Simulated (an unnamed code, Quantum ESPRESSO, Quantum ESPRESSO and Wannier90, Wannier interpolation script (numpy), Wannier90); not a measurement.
**free-standing triangular Re monolayer, spacing 3.069 A: intrinsic Hall effects**

Wanted: a Wannier model of free-standing triangular Re monolayer, spacing 3.069 A with spin–orbit coupling, checked against the run, and its Hall response.

Program: Quantum ESPRESSO and Wannier90. Level of theory: PBE, plane waves, spinors with spin–orbit coupling; Wannier interpolation. Results are calculated unless marked as measured.

Most raw output is cut from this account.

### Step 1. Set-up

The cell holds 1 atom: 1 Re. Cell: a = 3.069 Å, b = 3.069 Å, c = 14.000 Å, α = 90.0°, β = 90.0°, γ = 120.0°. model lattice. Vacuum lies along c.

 

### Step 2. The state with spin–orbit coupling

Without spin–orbit coupling the anomalous Hall conductivity of a collinear magnet vanishes, so the run uses two-component states. It also sets the energy scale for the windows of the Wannier step. With the coupling on, the direction of the moments lowers the symmetry and decides which components may be finite.

Starting order: parallel moments, majority spin along (0.00, 0.00, 1.00).

Contents of scf.in:

```
&control
  calculation = 'scf', prefix = 'w', outdir = './tmp', pseudo_dir = './pseudo'
/
&system
  ibrav = 0, nat = 1, ntyp = 1
  ecutwfc = 61
  occupations = 'smearing', smearing = 'fd', degauss = 0.003675
  nbnd = 29
  noncolin = .true., lspinorb = .true.
  starting_magnetization(1) = 0.100, angle1(1) = 0.0000, angle2(1) = 0.0000
/
&electrons
  conv_thr = 1e-09, mixing_beta = 0.4, mixing_mode = 'plain', electron_maxstep = 100
/
CELL_PARAMETERS angstrom
 3.06900000 0.00000000 0.00000000
 -1.53450000 2.65783200 0.00000000
 0.00000000 0.00000000 14.00000000
ATOMIC_SPECIES
 Re 1.0 Re.upf
ATOMIC_POSITIONS crystal
 Re 0.00000000 0.00000000 0.50000000
K_POINTS automatic
 8 8 1 0 0 0
```

Launch:

```
$ OMP_NUM_THREADS=1 mpirun -n 2 pw.x -nk 2 -in scf.in > scf.out
```

It took 39 s on 2 MPI ranks of Arm Neoverse V2, shared host; 78 s of CPU time.

Numbers from this step:

| Item | Value |
| --- | --- |
| Fermi energy | -1.201 eV |
| magnetization | 0, 0, 1.65 μB |
| absolute magnetization | 1.65 μB |

Spin moment in the sphere by atom:

| atom | x (μB) | y (μB) | z (μB) | size |
| --- | --- | --- | --- | --- |
| Re1 | 0.00 | 0.00 | 1.30 | 1.30 |

The run ends ferromagnetic, in the typed pattern.

### Step 3. States along a path

A path that lies mostly off the mesh serves as the test of the interpolation.

Contents of bands.in:

```
&control
  calculation = 'bands', prefix = 'w', outdir = './tmp', pseudo_dir = './pseudo', verbosity = 'low'
/
&system
  ibrav = 0, nat = 1, ntyp = 1
  ecutwfc = 61
  occupations = 'smearing', smearing = 'fd', degauss = 0.003675
  nbnd = 29
  noncolin = .true., lspinorb = .true.
  starting_magnetization(1) = 0.100, angle1(1) = 0.0000, angle2(1) = 0.0000
/
&electrons
  conv_thr = 1e-09, mixing_beta = 0.4, mixing_mode = 'plain', electron_maxstep = 100, diago_full_acc = .true.
/
CELL_PARAMETERS angstrom
 3.06900000 0.00000000 0.00000000
 -1.53450000 2.65783200 0.00000000
 0.00000000 0.00000000 14.00000000
ATOMIC_SPECIES
 Re 1.0 Re.upf
ATOMIC_POSITIONS crystal
 Re 0.00000000 0.00000000 0.50000000
K_POINTS crystal_b
4
 0.00000000 0.00000000 0.00000000 10
 0.50000000 0.00000000 0.00000000 10
 0.33333333 0.33333334 0.00000000 10
 0.00000000 0.00000000 0.00000000 10
```

Launch:

```
$ OMP_NUM_THREADS=1 mpirun -n 2 pw.x -nk 2 -in bands.in > bands.out
```

Wall time 71 s (2 MPI ranks).

### Step 4. States on the Wannier mesh

This interface needs every point of a uniform mesh, without symmetry, and many empty states for the outer window.

Contents of nscf.in:

```
&control
  calculation = 'nscf', prefix = 'w', outdir = './tmp', pseudo_dir = './pseudo', verbosity = 'low'
/
&system
  ibrav = 0, nat = 1, ntyp = 1
  ecutwfc = 61
  occupations = 'smearing', smearing = 'fd', degauss = 0.003675
  nbnd = 89
  noncolin = .true., lspinorb = .true.
  starting_magnetization(1) = 0.100, angle1(1) = 0.0000, angle2(1) = 0.0000
  nosym = .true., noinv = .true.
/
&electrons
  conv_thr = 1e-09, mixing_beta = 0.4, mixing_mode = 'plain', electron_maxstep = 100, diago_full_acc = .true.
/
CELL_PARAMETERS angstrom
 3.06900000 0.00000000 0.00000000
 -1.53450000 2.65783200 0.00000000
 0.00000000 0.00000000 14.00000000
ATOMIC_SPECIES
 Re 1.0 Re.upf
ATOMIC_POSITIONS crystal
 Re 0.00000000 0.00000000 0.50000000
K_POINTS crystal
25
 0.0000000000 0.0000000000 0.0000000000 0.04000000
 0.0000000000 0.2000000000 0.0000000000 0.04000000
 0.0000000000 0.4000000000 0.0000000000 0.04000000
 ... (the rest of the uniform mesh)
```

Launch:

```
$ OMP_NUM_THREADS=1 mpirun -n 2 pw.x -nk 2 -in nscf.in > nscf.out
```

Run time: 4.5 min. Hardware: 2 MPI ranks.

### Step 5. The interface to Wannier90

Overlaps between neighbouring points give spreads and the position operator; the spin matrices serve the spin current.

Contents of pw2wan.in:

```
&inputpp
  outdir = './tmp', prefix = 'w', seedname = 'w'
  write_mmn = .true., write_amn = .true., write_spn = .true., spn_formatted = .true.
/
```

Launch:

```
$ OMP_NUM_THREADS=1 mpirun -n 2 pw2wannier90.x -in pw2wan.in > pw2wannier90.out
```

Wall time 33 s (2 MPI ranks); 66 s of CPU time.

### Step 6. Wannier90

The subspace is chosen for smoothness across the zone with the frozen states kept; with no localisation steps the functions are the projections of the trial orbitals on that subspace.

Contents of w.win:

```
num_wann = 18
num_bands = 81
exclude_bands = 1-8
dis_win_max = 26.43
dis_froz_max = 1.8
dis_num_iter = 100
dis_conv_tol = 1e-7
dis_mix_ratio = 0.8
num_iter = 0
conv_tol = 1e-6
conv_window = 4
num_print_cycles = 50
guiding_centres = true
spinors = true
spn_formatted = true
write_u_matrices = true
begin projections
f=0.000000,0.000000,0.500000:s;p;d
end projections
begin unit_cell_cart
ang
 3.06900000 0.00000000 0.00000000
 -1.53450000 2.65783200 0.00000000
 0.00000000 0.00000000 14.00000000
end unit_cell_cart
begin atoms_frac
Re 0.00000000 0.00000000 0.50000000
end atoms_frac
mp_grid = 5 5 1
begin kpoints
 0.0000000000 0.0000000000 0.0000000000
 0.0000000000 0.2000000000 0.0000000000
 0.0000000000 0.4000000000 0.0000000000
 ... (the rest of the uniform mesh)
end kpoints
```

Launch:

```
$ OMP_NUM_THREADS=1 mpirun -n 2 wannier90.x w > wannier90.out
```

This step gave:

* gauge-invariant spread: 19.40 Å²
* diagonal spread: 5.68e-4 Å²
* off-diagonal spread: 12.84 Å²
* total spread: 32.23 Å²

### Step 7. Check of the interpolation

Before any sum the model is held against the path.

Contents of w.win:

```
(the same file with)
geninterp = true
```

Launch:

```
$ OMP_NUM_THREADS=1 postw90.x w > geninterp.out
```

Wannier model against the run's bands. The electronic bands at the labelled points (eV, zero at the Fermi level; # counts the bands kept):

| point | #4 | #5 | #6 | #7 | #8 | #9 | #10 | #11 |
| --- | --- | --- | --- | --- | --- | --- | --- | --- |
| Γ | -1.28 | -0.70 | -0.51 | -0.34 | 0.10 | 0.80 | 0.81 | 1.12 |
| halfway | -1.37 | -1.36 | -0.98 | -0.36 | 0.26 | 0.50 | 0.79 | 1.22 |
| M | -1.45 | -0.76 | 0.14 | 1.21 | 1.34 | 1.60 | 1.98 | 2.36 |
| halfway | -1.24 | -0.66 | -0.40 | -0.10 | 0.45 | 0.66 | 1.39 | 4.46 |
| K | -1.29 | -0.98 | -0.79 | -0.76 | -0.27 | -0.18 | 1.47 | 4.52 |
| halfway | -1.53 | -1.36 | -1.28 | -0.52 | 0.11 | 0.84 | 1.07 | 1.34 |
| Γ | -1.28 | -0.70 | -0.51 | -0.34 | 0.10 | 0.80 | 0.81 | 1.12 |

The same for DFT:

| point | #4 | #5 | #6 | #7 | #8 | #9 | #10 | #11 |
| --- | --- | --- | --- | --- | --- | --- | --- | --- |
| Γ | -1.28 | -0.70 | -0.51 | -0.34 | 0.10 | 0.80 | 0.81 | 1.12 |
| M | -1.42 | -0.75 | 0.15 | 1.19 | 1.35 | 1.55 | 1.90 | 2.37 |
| K | -1.32 | -0.98 | -0.83 | -0.77 | -0.28 | -0.20 | 1.46 | 4.41 |
| Γ | -1.28 | -0.70 | -0.51 | -0.34 | 0.10 | 0.80 | 0.81 | 1.12 |

This step gave:

```
miss along the path near the Fermi energy, r.m.s.  : 0.0216 eV
miss along the path near the Fermi energy, largest : 0.1336 eV
```

### Step 8. Hall conductivity by postw90

postw90 sums the same curvature point by point at zero temperature, here on a coarse mesh as a check of size and sign.

Contents of w.win:

```
(the same file with)
berry = true
berry_task = ahc
berry_kmesh = 60 60 1
berry_curv_adpt_kmesh = 3
berry_curv_adpt_kmesh_thresh = 200
fermi_energy_min = -2.2008
fermi_energy_max = -0.2008
fermi_energy_step = 0.1
```

Launch:

```
$ OMP_NUM_THREADS=1 mpirun -n 2 postw90.x w > ahc.out
```

T = 0 K, mesh [60, 60, 1]. Table of anomalous Hall conductivity, xy by shift of the Fermi energy, zero at the Fermi energy typed for the model:

| shift of the Fermi energy (eV) | anomalous Hall conductivity, xy (e²/h) |
| --- | --- |
| -1.000 | 3.19 |
| -0.900 | 0.985 |
| -0.800 | 0.314 |
| -0.700 | -1.08 |
| -0.600 | -0.737 |
| -0.500 | -0.437 |
| -0.400 | -0.512 |
| -0.300 | -1.13 |
| -0.200 | -1.39 |
| -0.100 | -1.78 |
| 0.000 | -2.51 |
| 0.100 | -0.983 |
| 0.200 | 3.03 |
| 0.300 | -0.385 |
| 0.400 | -0.852 |
| 0.500 | -1.06 |
| 0.600 | -0.825 |
| 0.700 | -0.304 |
| 0.800 | 1.24 |
| 0.900 | -0.393 |
| 1.000 | -1.51 |

The scan is centred on the Fermi energy typed for the model. At zero temperature and on this coarse mesh it is a rough check: at zero shift it gives -2.512 against -2.543 from the script's dense sum.

### Step 9. Sums over the zone

The Berry curvature peaks sharply where spin–orbit coupling splits states near the Fermi energy, so the sum is repeated on finer meshes, and a temperature smooths the occupation step.

A script takes Wannier90's subspace and gauge as they are, with no iterations of its own, and reads the exact spin matrices. Pairs of states closer than 0.02 eV are damped in the spin and orbital sums (the key broadening serves the optics alone). Meshes are rounded to multiples of the Wannier mesh, and the results are averaged over the point group, which imposes its zeros and equalities. The key l_leaves_out drops the listed p shells from the orbital operator. The cell holds 14.0 Å along the normal, vacuum included. Logs give S/cm of that cell; tables and results give the sheet's conductance, and components with a current or field along the normal have no meaning. The axis is that of the majority spin, which the programs print as a positive magnetization.

Contents of berry.in:

```
seed = w
model = wannier90
reduce_mesh = true
fermi_energy = -1.20083
temperature = 300
threads = 2
electrons = 7
moments = -0.000 0.000 1.298
meshes = 60 60 1  130 130 1  195 195 1
outer_window = -7.09 26.43
frozen_window = -7.09 1.8
l_leaves_out = 2  # p shells of the metals
broadening = 0.05
plane = -0.5 -0.5 -0.0  1 0 0  0 1 0
plane_points = 61
node_window = 0.2
node_mesh = 14
```

Launch:

```
$ python berry.py berry.in
```

The job ended after 4.2 s (2 threads; peak memory 0.16 GiB; 6.6 s of CPU time).

The model follows the run's bands within 1.5 eV of the Fermi energy to 22 meV r.m.s. and 134 meV at worst, inside the 50 and 400 meV that were set as limits.

On the meshes from coarse to fine the Hall conductance at 300 K reads -2.551, -2.544 and -2.543 e²/h. The last step changes it by under 1 %, so at the Fermi energy the sum has settled for this model.

On the meshes from coarse to fine the spin Hall component z:xy at 300 K reads 0.544, 0.546 and 0.546 (hbar/e) e²/h. The last step changes it by under 1 %, so at the Fermi energy the sum has settled for this model.

T = 300 K, mesh [195, 195, 1]. The anomalous Hall conductivity, xy by shift of the Fermi energy, zero at the neutral filling:

shift of the Fermi energy (eV), anomalous Hall conductivity, xy (e²/h) and a bar from the least value:
```
    -1.50      -0.72 #############
    -1.35       1.51 #####################
    -1.20       4.05 ##############################
    -1.05       3.54 ############################
    -0.95       2.15 #######################
    -0.80      -0.32 ##############
    -0.65      -0.92 ############
    -0.50      -0.37 ##############
    -0.35      -0.77 #############
    -0.20      -1.41 ###########
    -0.05      -2.64 ######
     0.00      -2.54 #######
     0.05      -1.92 #########
     0.20       2.03 #######################
     0.35      -0.68 #############
     0.50      -0.98 ############
     0.65      -0.54 ##############
     0.80       0.65 ##################
     0.95      -1.09 ############
     1.05      -1.98 #########
     1.20      -4.37 
     1.35      -4.10 #
     1.50      -1.27 ###########
```

T = 300 K, mesh [195, 195, 1]. Table of anomalous Nernst conductivity, xy by shift of the Fermi energy, zero at the neutral filling:

shift of the Fermi energy (eV), anomalous Nernst conductivity, xy (nA/K) and a bar from the least value:
```
    -1.50        0.9 ######################
    -1.40       -5.5 #########
    -1.35       -6.2 ########
    -1.25       -3.9 #############
    -1.20       -0.5 ###################
    -1.10        0.9 ######################
    -1.00        4.0 #############################
    -0.95        4.7 ##############################
    -0.85        4.6 ##############################
    -0.75        1.7 ########################
    -0.70        0.5 ######################
    -0.60       -1.3 ##################
    -0.55       -0.8 ###################
    -0.45        0.5 #####################
    -0.35        1.4 #######################
    -0.30        1.6 ########################
    -0.20        0.7 ######################
    -0.10        3.4 ###########################
    -0.05        0.9 ######################
     0.00       -2.0 ################
     0.05       -5.9 ########
     0.10      -10.1 
     0.20        2.3 #########################
     0.30        4.2 #############################
     0.35        1.9 ########################
     0.45        0.3 #####################
     0.55       -0.5 ###################
     0.60       -1.1 ##################
     0.70       -3.0 ##############
     0.75       -2.0 ################
     0.85        3.2 ###########################
     0.95        3.0 ##########################
     1.00        2.5 ##########################
     1.10        4.6 ##############################
     1.20        2.2 #########################
     1.25       -0.1 ####################
     1.35       -4.8 ###########
     1.40       -6.4 #######
     1.50       -2.9 ###############
```

Bands and moments of 0 K. Table of anomalous Nernst conductivity, xy by T:

| T (K) | anomalous Nernst conductivity, xy (nA/K) |
| --- | --- |
| 50 | -0.174 |
| 100 | -0.412 |
| 150 | -0.699 |
| 200 | -1.06 |
| 300 | -1.99 |
| 400 | -3.01 |
| 500 | -3.86 |

T = 300 K, mesh [195, 195, 1]. The spin Hall conductivity, z:xy by shift of the Fermi energy, zero at the neutral filling:

| shift of the Fermi energy (eV) | spin Hall conductivity, z:xy ((hbar/e) e²/h) |
| --- | --- |
| -1.50 | -1.54 |
| -1.40 | -1.27 |
| -1.35 | -1.10 |
| -1.25 | -1.16 |
| -1.20 | -1.12 |
| -1.10 | -0.626 |
| -1.00 | -0.678 |
| -0.95 | -0.793 |
| -0.85 | -0.644 |
| -0.75 | -0.125 |
| -0.70 | 0.272 |
| -0.60 | 0.435 |
| -0.55 | 0.252 |
| -0.45 | -0.036 |
| -0.35 | -0.068 |
| -0.30 | -0.124 |
| -0.20 | -0.114 |
| -0.10 | 0.282 |
| -0.05 | 0.448 |
| 0.00 | 0.546 |
| 0.05 | 0.6 |
| 0.10 | 0.589 |
| 0.20 | 0.501 |
| 0.30 | 0.386 |
| 0.35 | 0.325 |
| 0.45 | 0.283 |
| 0.55 | 0.305 |
| 0.60 | 0.332 |
| 0.70 | 0.424 |
| 0.75 | 0.484 |
| 0.85 | 0.4 |
| 0.95 | 0.418 |
| 1.00 | 0.432 |
| 1.10 | 0.477 |
| 1.20 | 0.499 |
| 1.25 | 0.119 |
| 1.35 | -0.565 |
| 1.40 | -0.313 |
| 1.50 | -0.099 |

Sign(Ω) log10(1 + |Ω|/Å²), Ω along z of the filled states over k along [1.0, 0.0, 0.0] and k along [0.0, 1.0, 0.0].

Ten even steps from '_' (-1.24) to '@' (1.73), each cell a mean:
```
======--..==========--..--============--==========::========
========....==========....================++++++++==========
--======____::========--..__--======----====++++++++======--
::________::--==========----....______::==++++++====++++==--
====::::::--======++++++++====--::::::======++++++==++++++==
======----====++****####****++++====--========++++++++++++==
============++**##@@@@@@@@@@@@##**++========================
--==========++**@@@@%%%%%%%%%%@@@@##++++==========::--==----
::__..--====++##@@%%%%%%%%%%%%%%%%@@%%**++==----____--====--
====..__--==++**@@@@%%%%########%%%%@@@@**++==--____========
======::..--==++%%@@%%%%##******##%%%%@@@@**==--::..========
========..::--==**@@@@%%%%##******##%%%%@@%%++==--..::======
========____--==++**@@@@%%%%########%%%%@@@@**++==--__..====
--====--____----==++**%%@@%%%%%%%%%%%%%%%%@@##++====--..__::
----==--::==========++++##@@@@%%%%%%%%%%@@@@**++==========--
========================++**##@@@@@@@@@@@@##**++============
==++++++++++++========--====++++****####****++====----======
==++++++==++++++======::::::--====++++++++======--::::::====
--==++++====++++++==::______....----==========--::________::
--======++++++++====----======--__..--========::____======--
==========++++++++================....==========....========
========::==========--============--..--==========..--======
```
Columns: k along [1.0, 0.0, 0.0] from -0.5 to 0.5; rows upwards: k along [0.0, 1.0, 0.0] from -0.5 to 0.5.

### Step 10. Spin Hall conductivity by postw90

postw90 gives one component by its own formula, as a check of size and sign.

Contents of w.win:

```
(the same file with)
berry = true
berry_task = shc
shc_method = qiao
berry_kmesh = 60 60 1
shc_alpha = 1
shc_beta = 2
shc_gamma = 3
kubo_adpt_smr = false
kubo_smr_fixed_en_width = 0.1
fermi_energy_min = -2.2008
fermi_energy_max = -0.2008
fermi_energy_step = 0.1
```

Launch:

```
$ OMP_NUM_THREADS=1 mpirun -n 2 postw90.x w > shc.out
```

T = 0 K, mesh [60, 60, 1]. The spin Hall conductivity, z:xy by shift of the Fermi energy, zero at the Fermi energy typed for the model:

| shift of the Fermi energy (eV) | spin Hall conductivity, z:xy ((hbar/e) e²/h) |
| --- | --- |
| -1.000 | -0.705 |
| -0.900 | -0.637 |
| -0.800 | -0.387 |
| -0.700 | 0.195 |
| -0.600 | 0.46 |
| -0.500 | 0.077 |
| -0.400 | -0.059 |
| -0.300 | -0.105 |
| -0.200 | -0.111 |
| -0.100 | 0.256 |
| 0.000 | 0.577 |
| 0.100 | 0.618 |
| 0.200 | 0.58 |
| 0.300 | 0.369 |
| 0.400 | 0.293 |
| 0.500 | 0.25 |
| 0.600 | 0.296 |
| 0.700 | 0.348 |
| 0.800 | 0.398 |
| 0.900 | 0.259 |
| 1.000 | 0.469 |

The scan is centred on the Fermi energy typed for the model. At zero temperature and on this coarse mesh it is a rough check: at zero shift it gives 0.577 against 0.546 from the script's dense sum.

### Step 11. A check by hand

The log gives -703.6 S/cm for a cell 14.00 Å high. A sheet's conductance is that value times the height: -703.6 S/cm × 14.00×10⁻⁸ cm = -9.850×10⁻⁵ S. One quantum is e²/h = 3.874×10⁻⁵ S, so the sheet carries -2.543 e²/h, whatever the vacuum.

### Step 12. Outcome

- state: ferromagnetic
- anomalous Hall conductivity at 300 K, σ_xy: -2.543 e²/h
- anomalous Nernst conductivity at 300 K, α_xy: -1.99 nA/K
- spin Hall conductivity z:xy (spin:current,field) at 300 K: 0.546 (hbar/e) e²/h
- Wannier functions: 18, miss along the path 22 meV r.m.s. near the Fermi energy

At 300 K the intrinsic Hall conductivity of the sheet is -2.54 e²/h. The spin Hall conductivity z:xy is 0.546 (hbar/e) e²/h. Within ±1.0 eV this spin Hall component is largest in size, about -0.79, with the Fermi energy shifted by -0.95 eV, and it changes sign in that range; away from zero shift the mesh wasn't checked. A shift of the Fermi energy by ±0.1 eV moves the largest component between -2.64 and -0.36 e²/h, so doping, disorder or another functional can change it much. The curvature on the map reaches about 112 Å². In the results only the spin Hall component with the spin along the moments is given; where spin–orbit splittings are small, it also hangs on the damping of close pairs (0.02 eV here). Only the intrinsic part is computed; wherever there are carriers, scattering adds side-jump and skew parts of either sign. The typed magnetic state was kept; it was not shown to be the lowest, and a real sample may order otherwise. The atoms were not relaxed.

[Logs and program files are shortened in this print: banners, set-up blocks, solver, clock and traceback lines can be left out without a mark of their own.]

[Logs are printed without paths, hosts, clocks, repeated set-up lines and the standing remarks that a program may print on its own settings, such as how far it seeks lower states.]

[Hosts, paths, dates, database ids (printed as entryN), source tags and the programs' standing remarks are cut or masked in the printed files.]

[Where a cell is said to come from a database of computed structures, the database is the Materials Project.]

[Lattice constants of own cells that a recipe calls measured were typed without a cited source.]

[This study's Quantum ESPRESSO runs used version 7.5.]
